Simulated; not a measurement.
Consider SbAs (honeycomb multilayer).

The cell holds 4 atoms: 2 As and 2 Sb. Its edges and angles: a = 3.832 Å, b = 3.832 Å, c = 37.000 Å, α = 90.0°, β = 90.0°, γ = 120.0°. Regions: layer 1 (AsSb-hc), 2 atoms (1 As and 1 Sb); layer 2 (AsSb-hc), 2 atoms (1 As and 1 Sb). Vacuum lies along c.

```xyz
4
Lattice="3.8319 0.0000 0.0000 -1.9160 3.3186 0.0000 0.0000 0.0000 37.0000" Properties=species:S:1:pos:R:3
As    0.0000    2.2124   16.5565
Sb    1.9160    1.1062   15.0400
As    1.9160    1.1062   21.9600
Sb    0.0000    2.2124   20.4437
```

The structure was relaxed with PBE-D3(BJ). At the settings of the band run the largest force is still 0.07 eV/Å. The runs that relaxed it are not among those shown. Spin-orbit coupling is left out unless a run names it.

Gaps computed with an electronic-structure code without a self-energy: PBE 1.05 eV and HSE06 1.55 eV.

Q: What gap should G0W0 on PBE give (6×6×1 mesh, 559 empty bands, screening to 65 eV, PAW set soft_1 files)?

About 1.62 eV: on its mesh the run moves the gap from 1.05 eV by +0.57 eV. Among the scalar-relativistic levels given, HSE06 is nearest (−0.07 eV). Bands and cutoff are finite, so the gap is not at the basis limit. The miss can reach some tenths of an eV and take either sign; the mesh is an error of its own. The mesh in the plane is coarse for a sheet; gap and any exciton binding can still move on denser ones. The many-body steps are scalar-relativistic: spin-orbit coupling is not in them.

What the underlying runs cost (SbAs, 4 atoms, k-mesh 6×6×1, cutoff 420 eV), all on 4 threads of Arm Neoverse N1, shared host:

| run | level | empty bands | screening cutoff | frequencies | wall time |
| --- | --- | --- | --- | --- | --- |
| SCF and bands | PBE | – | – | – | 17 s |
| G0W0 | PBE | 559 | 65 eV | contour deformation | 17 min |
| SCF and bands | HSE06 | – | – | – | 4.8 min |

[Paths, hosts, dates, memory and timing lines, banners, echoed tables and standing remarks are left out of the program output.]

[Logs are printed without paths, hosts, clocks, repeated set-up lines and the standing remarks that a program may print on its own settings, such as how far it seeks lower states.]

[Runs of the session that timed out or met a known fault of the program may be left out.]

[Cells called generated may have been cut or substituted from an entry of the Crystallography Open Database or the Materials Project.]

[Hosts, paths, dates, database ids (printed as entryN), source tags and the programs' standing remarks are cut or masked in the printed files.]
